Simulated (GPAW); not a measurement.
# 1,4-diisocyanobenzene between two Ni chains: transmission at several levels

How well does 1,4-diisocyanobenzene between two Ni chains conduct at low bias, and how far do basis and functional move the answer?

Program: GPAW 26.7.0. Level of theory: GPAW LCAO, PAW setups; Landauer transmission from Green's functions with principal layers (ASE), zero bias. Results are calculated unless marked as measured.

Report form: the programs' logs are mostly left out.

## 1. The starting structure

The cell holds 28 atoms: 14 Ni, 8 C, 2 N and 4 H. Its edges and angles: a = 10.816 Å, b = 9.000 Å, c = 39.836 Å, α = 90.0°, β = 90.0°, γ = 90.0°. Regions: left lead, 7 atoms (7 Ni); channel, 14 atoms (8 C, 2 N and 4 H); right lead, 7 atoms (7 Ni). Vacuum lies along a and b. The structure is stacked along c, and the current runs across the ab planes.

## 2. Double-zeta polarised basis

Localised orbitals split the wire into layers that couple to their neighbours alone, which is what the Green's function method needs; double zeta with polarisation is the usual level for numbers.

The input, run.py:

```python
import json
import numpy as np
from ase import Atoms
from ase.transport.calculators import TransportCalculator
from gpaw import GPAW, FermiDirac
from gpaw.lcao.tools import get_lcao_hamiltonian
from scipy.linalg import eigh

# The junction with lead layers at both ends, along the third cell vector
device = Atoms(
    ['Ni', 'Ni', 'Ni', 'Ni', 'Ni', 'Ni', 'Ni', 'C', 'N', 'C', 'H', 'H', 'C', 'C', 'C', 'C', 'H', 'H', 'C', 'N', 'C', 'Ni', 'Ni', 'Ni', 'Ni', 'Ni', 'Ni', 'Ni'],
    positions=[
        [5.40801, 4.50000, 1.08000],
        [5.40801, 4.50000, 3.24000],
        [5.40801, 4.50000, 5.40000],
        [5.40801, 4.50000, 7.56000],
        [5.40801, 4.50000, 9.72000],
        [5.40801, 4.50000, 11.88000],
        [5.40801, 4.50000, 14.04000],
        [5.40801, 4.50000, 15.98000],
        [5.40801, 4.50000, 17.15178],
        [5.40801, 4.50000, 18.54006],
        [3.25000, 4.49999, 18.67143],
        [7.56602, 4.50001, 18.67143],
        [6.62769, 4.50000, 19.22032],
        [4.18833, 4.50000, 19.22032],
        [6.62769, 4.49999, 20.61540],
        [4.18833, 4.50000, 20.61540],
        [7.56601, 4.50000, 21.16430],
        [3.25001, 4.50000, 21.16430],
        [5.40801, 4.50000, 21.29567],
        [5.40801, 4.50000, 22.68394],
        [5.40801, 4.50000, 23.85572],
        [5.40801, 4.50000, 25.79572],
        [5.40801, 4.50000, 27.95572],
        [5.40801, 4.50000, 30.11572],
        [5.40801, 4.50000, 32.27572],
        [5.40801, 4.50000, 34.43572],
        [5.40801, 4.50000, 36.59572],
        [5.40801, 4.50000, 38.75572]],
    cell=[[10.81602, 0.0, 0.0], [0.0, 9.0, 0.0], [0.0, 0.0, 39.83572]],
    pbc=True,
    magmoms=[1.0, 1.0, 1.0, 1.0, 1.0, 1.0, 1.0, 0.0, 0.0, 0.0, 0.0, 0.0, 0.0, 0.0, 0.0, 0.0, 0.0, 0.0, 0.0, 0.0, 0.0, 1.0, 1.0, 1.0, 1.0, 1.0, 1.0, 1.0])

# One principal layer of the lead: the first 5 atoms of the device
lead = Atoms(
    ['Ni', 'Ni', 'Ni', 'Ni', 'Ni'],
    positions=[
        [5.40801, 4.50000, 1.08000],
        [5.40801, 4.50000, 3.24000],
        [5.40801, 4.50000, 5.40000],
        [5.40801, 4.50000, 7.56000],
        [5.40801, 4.50000, 9.72000]],
    cell=[[10.81602, 0.0, 0.0], [0.0, 9.0, 0.0], [0.0, 0.0, 10.8]],
    pbc=True,
    magmoms=[1.0, 1.0, 1.0, 1.0, 1.0])

settings = dict(mode='lcao', basis='dzp', xc='PBE', h=0.18,
                occupations=FermiDirac(0.1), maxiter=250,
                mixer=dict(beta=0.05, nmaxold=8, weight=100.0),
                convergence=dict(density=0.0001))
energies = np.arange(-2, 2 + 1e-9, 0.05)
eta = 0.0001
n1, n2 = 1, 1
# k and -k transmit alike, so half of the mesh across the current serves
mesh = [(i, j) for i in range(n1) for j in range(n2) if (i, j) <= (-i % n1, -j % n2)]
weights = np.array([1 if (i, j) == (-i % n1, -j % n2) else 2 for i, j in mesh]) / (n1 * n2)

# [... helper functions left out ...]
fermi_lead = ground_state(lead, (1, 1, 11), 'lead.txt')
fermi_device = ground_state(device, (1, 1, 2), 'device.txt')
# [... loop over the mesh left out, but for ...]
        # Shift the lead onto the potential of the device's first layer
        shift = ((H[:, 0, 0] - H0[:, 0, 0]) / S0[0, 0]).real.mean()
# [...]
kT = 8.617333e-5 * 300
bias = [0.1, 0.2, 0.5, 1.0, 1.5, 2.0]
# [... integrals and printing left out ...]
```

On the command line:

```bash
$ OMP_NUM_THREADS=1 OPENBLAS_NUM_THREADS=1 python run.py
```

It took 21 min on 1 thread of Arm Neoverse V1, shared host; peak memory 2.8 GiB.

Numbers from this step:

```yaml
conductance: 0.1169 G₀
largest_coupling_past_the_next_principal_layer: 1.00e-5 eV
largest_misfit_of_the_first_principal_layer: 0.1503 eV
shift_that_aligns_the_lead: -0.004609 eV
basis_functions_of_the_junction: 528
basis_functions_of_a_principal_layer: 135
transmission_at_the_fermi_level_spin_up: 1.75e-7
transmission_at_the_fermi_level_spin_down: 0.2334
```

Each spin. Table of transmission, zone mean by energy, zero at the Fermi level:

```tsv
energy (eV)	T, spin up	T, spin down
-2.00	0.0294	1.5e-6
-1.85	0.0354	0.0288
-1.70	0.0491	0.0266
-1.60	0.0601	0.0248
-1.45	0.0691	0.0342
-1.30	0.0820	0.0775
-1.15	0.136	0.120
-1.05	0.211	0.126
-0.95	0.270	0.129
-0.90	0.260	0.134
-0.75	0.135	0.160
-0.60	8.8e-7	0.191
-0.50	5.7e-7	0.204
-0.35	3.8e-7	0.216
-0.20	2.7e-7	0.222
-0.05	2.0e-7	0.229
0.00	1.8e-7	0.233
0.05	1.6e-7	0.238
0.20	1.0e-7	0.256
0.35	6.0e-8	0.271
0.50	2.7e-8	0.268
0.60	1.2e-8	0.201
0.75	0	1.7e-7
0.90	1.7e-9	3.5e-8
1.05	2.2e-8	0
1.15	4.9e-8	0
1.30	1.2e-7	2.9e-8
1.45	2.3e-7	1.5e-7
1.60	4.0e-7	4.0e-7
1.70	5.6e-7	6.7e-7
1.85	8.9e-7	1.3e-6
2.00	0.297	2.2e-6
```

Not self-consistent under bias; the bias window is split evenly. Current through one cell, from the zero-bias transmission against bias:

```tsv
bias (V)	current through one cell, from the zero-bias transmission (μA)
0.100	0.906
0.200	1.82
0.500	4.58
1.000	9.24
1.500	12.5
2.000	16.0
```

Transmission of the three most open eigenchannels against energy, zero at the Fermi level:

```tsv
energy (eV)	channel 1 up	channel 2 up	channel 3 up	channel 1 down	channel 2 down	channel 3 down
-2.000	0.0293	6.4e-5	3.4e-6	1.5e-6	0	0
-1.800	0.0389	9.1e-5	3.5e-6	0.0240	6.7e-5	1.6e-6
-1.600	0.0600	1.5e-4	3.7e-6	0.0248	7.2e-5	1.6e-6
-1.400	0.0713	1.8e-4	5.0e-6	0.0439	1.1e-4	2.4e-6
-1.200	0.110	3.2e-4	9.2e-6	0.111	2.8e-4	4.1e-6
-1.000	0.249	9.3e-4	1.8e-5	0.126	3.1e-4	5.4e-6
-0.800	0.180	6.0e-4	4.0e-5	0.149	3.3e-4	6.3e-6
-0.600	8.8e-7	1.6e-11	0	0.190	3.7e-4	6.2e-6
-0.400	4.3e-7	0	0	0.212	3.5e-4	5.0e-6
-0.200	2.7e-7	0	0	0.222	3.0e-4	4.0e-6
0.000	1.8e-7	0	0	0.233	2.4e-4	3.9e-6
0.200	1.0e-7	1.5e-12	0	0.256	2.1e-4	8.6e-6
0.400	4.8e-8	5.0e-12	0	0.273	1.4e-4	3.6e-6
0.600	1.2e-8	3.0e-11	1.8e-12	0.201	4.7e-5	3.1e-7
0.800	0	0	0	8.7e-8	9.1e-10	1.7e-10
1.000	1.3e-8	6.7e-11	0	1.7e-9	1.7e-9	0
1.200	6.8e-8	2.1e-11	0	0	0	0
1.400	1.8e-7	1.3e-11	0	9.9e-8	6.9e-10	0
1.600	4.0e-7	1.0e-11	0	4.0e-7	3.2e-10	0
1.800	7.6e-7	3.0e-9	4.9e-11	1.1e-6	2.4e-10	4.1e-11
2.000	0.295	0.00179	1.4e-6	2.2e-6	9.1e-9	2.3e-10
```

Site moment by element, in μB:

```tsv
element	atoms	mean	spread (r.m.s.)	least	largest
Ni	14	1.14	0.13	0.82	1.21
C	8	-0.01	0.01	-0.02	0.00
N	2	0.00	0.00	0.00	0.00
H	4	0.00	0.00	0.00	0.00
```

The atoms farthest from the mean of their element:

```tsv
atom	x, y, z (Å)	site moment (μB)
Ni22	5.41, 4.50, 25.80	0.82
Ni7	5.41, 4.50, 14.04	0.82
Ni3	5.41, 4.50, 5.40	1.21
Ni26	5.41, 4.50, 34.44	1.21
Ni1	5.41, 4.50, 1.08	1.20
Ni28	5.41, 4.50, 38.76	1.20
Ni25	5.41, 4.50, 32.28	1.19
Ni4	5.41, 4.50, 7.56	1.19
```

Couplings past the next layer reach 1.0e-5 eV, small enough to drop; the matrix elements of the cell's first layer differ from the bulk lead's by up to 0.15 eV. That layer keeps its own values in the calculation, and only beyond it is the lead taken as perfect. The Fermi levels of lead and junction count from different zeros of potential, one for each periodic cell; with both set to zero, the small remaining shift is what aligns them. By hand: G = 0.1169 × 77.48 μS = 9.06 μS, a resistance of 110 kΩ; at 0.1 V a linear junction would pass 0.906 μA, and the integral over the bias window gives 0.906 μA.

## 3. Single-zeta polarised basis

One radial function a shell plus polarisation makes the matrices smaller; the question is what that costs.

run.py: that of step 2 with these lines changed.

```diff
@@ -57,3 +57,3 @@
 
-settings = dict(mode='lcao', basis='dzp', xc='PBE', h=0.18,
+settings = dict(mode='lcao', basis='szp(dzp)', xc='PBE', h=0.18,
                 occupations=FermiDirac(0.1), maxiter=250,
```

Elapsed: 37 min, on 1 thread; peak memory 2.7 GiB.

The run stopped without converging, so none of its numbers is a property of the system.

## 4. GPAW, sz: basis = "sz(dzp)"

One function for each valence shell of the setup, as for a first survey of a large system.

run.py: that of step 3 with these lines changed.

```diff
@@ -57,3 +57,3 @@
 
-settings = dict(mode='lcao', basis='szp(dzp)', xc='PBE', h=0.18,
+settings = dict(mode='lcao', basis='sz(dzp)', xc='PBE', h=0.18,
                 occupations=FermiDirac(0.1), maxiter=250,
```

The job ended after 23 min (1 thread; peak memory 2.6 GiB).

This step gave:

- conductance: 0.3382 G₀
- largest coupling past the next principal layer: 1.02e-5 eV
- largest misfit of the first principal layer: 0.5648 eV
- shift that aligns the lead: -0.02578 eV
- basis functions of the junction: 212
- basis functions of a principal layer: 60
- transmission at the Fermi level, spin up: 2.16e-7
- transmission at the Fermi level, spin down: 0.6693

Each spin. Transmission, zone mean against energy, zero at the Fermi level:

```tsv
energy (eV)	T, spin up	T, spin down
-2.00	0.0492	3.1e-7
-1.90	0.0612	4.3e-7
-1.80	0.0719	0.0184
-1.70	0.0768	0.0288
-1.55	0.0829	0.0735
-1.45	0.0968	0.100
-1.35	0.120	0.143
-1.25	0.139	0.189
-1.15	0.141	0.216
-1.05	0.142	0.240
-0.95	0.146	0.287
-0.90	0.124	0.321
-0.80	0.0231	0.389
-0.70	3.2e-7	0.426
-0.60	2.7e-7	0.434
-0.50	2.5e-7	0.448
-0.40	2.4e-7	0.493
-0.25	2.3e-7	0.581
-0.15	2.2e-7	0.614
-0.05	2.2e-7	0.642
0.00	2.2e-7	0.669
0.05	2.1e-7	0.712
0.15	2.1e-7	0.833
0.25	2.0e-7	0.929
0.40	1.8e-7	0.953
0.50	1.7e-7	0.987
0.60	1.6e-7	0.594
0.70	1.5e-7	0.00135
0.80	1.3e-7	2.4e-7
0.90	1.2e-7	2.1e-7
1.05	1.0e-7	1.7e-7
1.15	9.1e-8	1.5e-7
1.25	7.9e-8	1.2e-7
1.35	0.218	1.2e-7
1.45	0.699	1.00
1.55	0.918	0.990
1.70	0.997	0.999
1.80	1.000	0.987
1.90	0.993	0.969
2.00	0.977	0.950
```

Not self-consistent under bias; the bias window is split evenly. Current through one cell, from the zero-bias transmission against bias:

```tsv
bias (V)	current through one cell, from the zero-bias transmission (μA)
0.100	2.63
0.200	5.30
0.500	13.8
1.000	27.9
1.500	36.2
2.000	40.3
```

Transmission of the three most open eigenchannels against energy, zero at the Fermi level:

```tsv
energy (eV)	channel 1 up	channel 2 up	channel 3 up	channel 1 down	channel 2 down	channel 3 down
-2.0000	0.0491	9.3e-5	1.2e-6	3.1e-7	0	0
-1.7500	0.0749	1.4e-4	1.1e-6	0.0195	6.8e-5	2.8e-7
-1.5000	0.0884	1.3e-4	1.6e-6	0.0855	1.8e-4	5.3e-7
-1.2500	0.138	2.6e-4	3.3e-6	0.189	2.6e-4	7.6e-7
-1.0000	0.146	3.0e-4	6.3e-6	0.260	2.4e-4	1.2e-6
-0.7500	0.00435	5.7e-6	3.4e-7	0.413	2.8e-4	1.5e-6
-0.5000	2.5e-7	0	0	0.448	2.1e-4	1.5e-6
-0.2500	2.3e-7	0	0	0.581	1.8e-4	1.4e-6
0.0000	2.2e-7	0	0	0.669	1.2e-4	1.2e-6
0.2500	2.0e-7	2.6e-12	0	0.929	1.2e-4	1.3e-6
0.5000	1.7e-7	0	0	0.987	4.5e-5	3.5e-7
0.7500	1.4e-7	0	0	2.5e-7	1.5e-9	0
1.0000	1.1e-7	0	0	1.8e-7	8.9e-12	0
1.2500	7.8e-8	5.3e-10	1.5e-10	1.2e-7	8.4e-11	3.3e-12
1.5000	0.829	0.00561	4.7e-8	0.983	0.00543	7.7e-8
1.7500	0.997	0.00261	2.0e-8	0.992	0.00281	3.7e-8
2.0000	0.975	0.00210	1.9e-9	0.948	0.00200	8.5e-9
```

Site moment by element, in μB:

```tsv
element	atoms	mean	spread (r.m.s.)	least	largest
Ni	14	1.30	0.10	1.06	1.35
C	8	-0.02	0.01	-0.04	-0.01
N	2	-0.01	0.00	-0.01	-0.01
H	4	0.00	0.00	0.00	0.00
```

The atoms farthest from the mean of their element:

```tsv
atom	x, y, z (Å)	site moment (μB)
Ni7	5.41, 4.50, 14.04	1.06
Ni22	5.41, 4.50, 25.80	1.06
Ni5	5.41, 4.50, 9.72	1.35
Ni24	5.41, 4.50, 30.12	1.35
Ni2	5.41, 4.50, 3.24	1.35
Ni27	5.41, 4.50, 36.60	1.35
Ni3	5.41, 4.50, 5.40	1.34
Ni26	5.41, 4.50, 34.44	1.34
```

The conductance, 0.338 G₀, lies 189 % above that of the dzp run. The first layer now differs from the lead by 0.56 eV after a shift of -0.026 eV, a far poorer match of lead and junction than at the start, whatever the conductance shows.

## 5. revPBE in the dzp basis: xc = "revPBE"

Back in the dzp basis, the functional changes from PBE to revPBE, to set the spread between functionals beside that between bases.

run.py: that of step 4 with these lines changed.

```diff
@@ -57,3 +57,3 @@
 
-settings = dict(mode='lcao', basis='sz(dzp)', xc='PBE', h=0.18,
+settings = dict(mode='lcao', basis='dzp', xc='revPBE', h=0.18,
                 occupations=FermiDirac(0.1), maxiter=250,
```

Elapsed: 19 min, on 1 thread; peak memory 2.8 GiB.

This step gave:

| Item | Value |
| --- | --- |
| conductance | 0.1146 G₀ |
| largest coupling past the next principal layer | 9.86e-6 eV |
| largest misfit of the first principal layer | 0.1538 eV |
| shift that aligns the lead | -0.004597 eV |
| basis functions of the junction | 528 |
| basis functions of a principal layer | 135 |
| transmission at the Fermi level, spin up | 1.45e-7 |
| transmission at the Fermi level, spin down | 0.2284 |

Each spin. Table of transmission, zone mean by energy, zero at the Fermi level:

```tsv
energy (eV)	T, spin up	T, spin down
-2.00	0.0288	1.5e-6
-1.90	0.0319	1.6e-6
-1.80	0.0383	0.0261
-1.70	0.0492	0.0273
-1.55	0.0640	0.0240
-1.45	0.0682	0.0328
-1.35	0.0749	0.0587
-1.25	0.0949	0.0962
-1.15	0.143	0.122
-1.05	0.224	0.127
-0.95	0.273	0.131
-0.90	0.257	0.136
-0.80	0.175	0.153
-0.70	0.0299	0.176
-0.60	7.6e-7	0.196
-0.50	5.1e-7	0.211
-0.40	3.8e-7	0.219
-0.25	2.6e-7	0.221
-0.15	2.1e-7	0.221
-0.05	1.6e-7	0.225
0.00	1.4e-7	0.228
0.05	1.3e-7	0.234
0.15	9.3e-8	0.248
0.25	6.5e-8	0.264
0.40	3.1e-8	0.281
0.50	1.5e-8	0.279
0.60	3.7e-9	0.216
0.70	0	1.9e-7
0.80	9.0e-10	7.2e-8
0.90	1.1e-8	2.2e-8
1.05	4.4e-8	0
1.15	8.2e-8	0
1.25	1.4e-7	2.9e-8
1.35	2.1e-7	1.1e-7
1.45	3.1e-7	2.4e-7
1.55	4.4e-7	4.5e-7
1.70	7.1e-7	9.6e-7
1.80	9.6e-7	1.5e-6
1.90	1.3e-6	2.1e-6
2.00	0.165	3.0e-6
```

The conductance, 0.115 G₀, lies 2.0 % below that of the dzp run.

## 6. The ladder

Times are for 1 thread of Arm Neoverse V1, shared host. The series side by side:

```tsv
no.	run	conductance (G₀)	time	memory (GiB)
1	dzp	0.1169	21 min	2.8
2	sz	0.3382	23 min	2.6
3	dzp revPBE	0.1146	19 min	2.8
```

## 7. Comparison

The curves are compared point by point over the common energies.

This step: comparison of transmission and cost over codes and levels (GPAW 26.7.0).

Ladder, by row:

```tsv
step	code	T at the Fermi level (sum over the listed spins)	conductance (G0)	r.m.s. T(E) from the first	wall time (s)	peak memory (GiB)	threads
dzp	GPAW	0.2334	0.1169	0	1271	2.78	1
sz	GPAW	0.6693	0.3382	0.7899	1386	2.62	1
dzp-revPBE	GPAW	0.2284	0.1146	0.01609	1137	2.79	1
```

Table of transmission, zone mean, sum over the listed spins by energy, zero at the Fermi level:

```tsv
energy (eV)	dzp	sz	dzp-revPBE
-2.000	0.0294	0.0492	0.0288
-1.800	0.0632	0.0903	0.0644
-1.600	0.0850	0.140	0.0840
-1.400	0.116	0.227	0.114
-1.200	0.221	0.346	0.227
-1.000	0.377	0.406	0.388
-0.950	0.399	0.434	0.404
-0.800	0.330	0.412	0.328
-0.600	0.191	0.434	0.196
-0.400	0.213	0.493	0.219
-0.200	0.222	0.600	0.221
0.000	0.233	0.669	0.228
0.200	0.256	0.890	0.256
0.400	0.273	0.953	0.281
0.450	0.273	0.959	0.283
0.500	0.268	0.987	0.279
0.600	0.201	0.594	0.216
0.800	8.7e-8	3.7e-7	7.3e-8
1.000	1.6e-8	2.9e-7	2.4e-8
1.200	6.4e-8	2.2e-7	1.1e-7
1.400	2.8e-7	0.518	4.2e-7
1.600	8.0e-7	1.96	1.1e-6
1.700	1.2e-6	2.00	1.7e-6
1.800	1.8e-6	1.99	2.4e-6
2.000	0.297	1.93	0.165
```

## 8. Broadening 1e-05, smearing 0.05: eta = 1e-05 and width = 0.05

The broadening keeps the Green's functions finite; too large a value absorbs electrons where channels are open and leaks them where none are. Smearing helps the SCF of a metal converge, but it blurs occupations at band edges near the Fermi level.

This step: GPAW LCAO, PAW setups; Landauer transmission from Green's functions with principal layers (ASE), zero bias (GPAW 26.7.0).

run.py: that of step 5 with these lines changed.

```diff
@@ -57,4 +57,4 @@
 
-settings = dict(mode='lcao', basis='dzp', xc='revPBE', h=0.18,
-                occupations=FermiDirac(0.1), maxiter=250,
+settings = dict(mode='lcao', basis='dzp', xc='PBE', h=0.18,
+                occupations=FermiDirac(0.05), maxiter=250,
                 mixer=dict(beta=0.05, nmaxold=8, weight=100.0),
@@ -62,3 +62,3 @@
 energies = np.arange(-2, 2 + 1e-9, 0.05)
-eta = 0.0001
+eta = 1e-05
 n1, n2 = 1, 1
```

Wall time 36 min (1 thread); peak memory 2.8 GiB.

Numbers from this step:

- conductance: 0.09426 G₀
- largest coupling past the next principal layer: 1.00e-5 eV
- largest misfit of the first principal layer: 0.4335 eV
- shift that aligns the lead: -0.03094 eV
- transmission at the Fermi level, spin up: 1.70e-7
- transmission at the Fermi level, spin down: 0.1859

Each spin. The transmission, zone mean by energy, zero at the Fermi level:

```tsv
energy (eV)	T, spin up	T, spin down
-2.000	0.0293	1.4e-6
-1.800	0.0457	0.0340
-1.600	0.0729	0.0209
-1.400	0.0610	0.0599
-1.200	0.120	0.115
-1.000	0.276	0.131
-0.800	0.137	0.157
-0.600	7.0e-7	0.190
-0.400	4.0e-7	0.225
-0.200	2.7e-7	0.206
0.000	1.7e-7	0.186
0.200	9.3e-8	0.238
0.350	5.0e-8	0.272
0.400	3.8e-8	0.260
0.600	7.1e-9	0.0957
0.800	8.3e-10	1.4e-7
1.000	2.4e-8	2.7e-8
1.200	8.6e-8	2.1e-9
1.400	2.1e-7	1.4e-7
1.600	4.2e-7	6.4e-7
1.800	7.8e-7	1.8e-6
2.000	0.582	3.9e-6
```

Not self-consistent under bias; the bias window is split evenly. Table of current through one cell, from the zero-bias transmission by bias:

```tsv
bias (V)	current through one cell, from the zero-bias transmission (μA)
0.100	0.734
0.200	1.49
0.500	3.99
1.000	8.51
1.500	11.0
2.000	14.4
```

[end of part 1 of 2]

[Logs are printed without paths, hosts, clocks, repeated set-up lines and the standing remarks that a program may print on its own settings, such as how far it seeks lower states.]

[Hosts, paths, dates, database ids (printed as entryN), source tags and the programs' standing remarks are cut or masked in the printed files.]
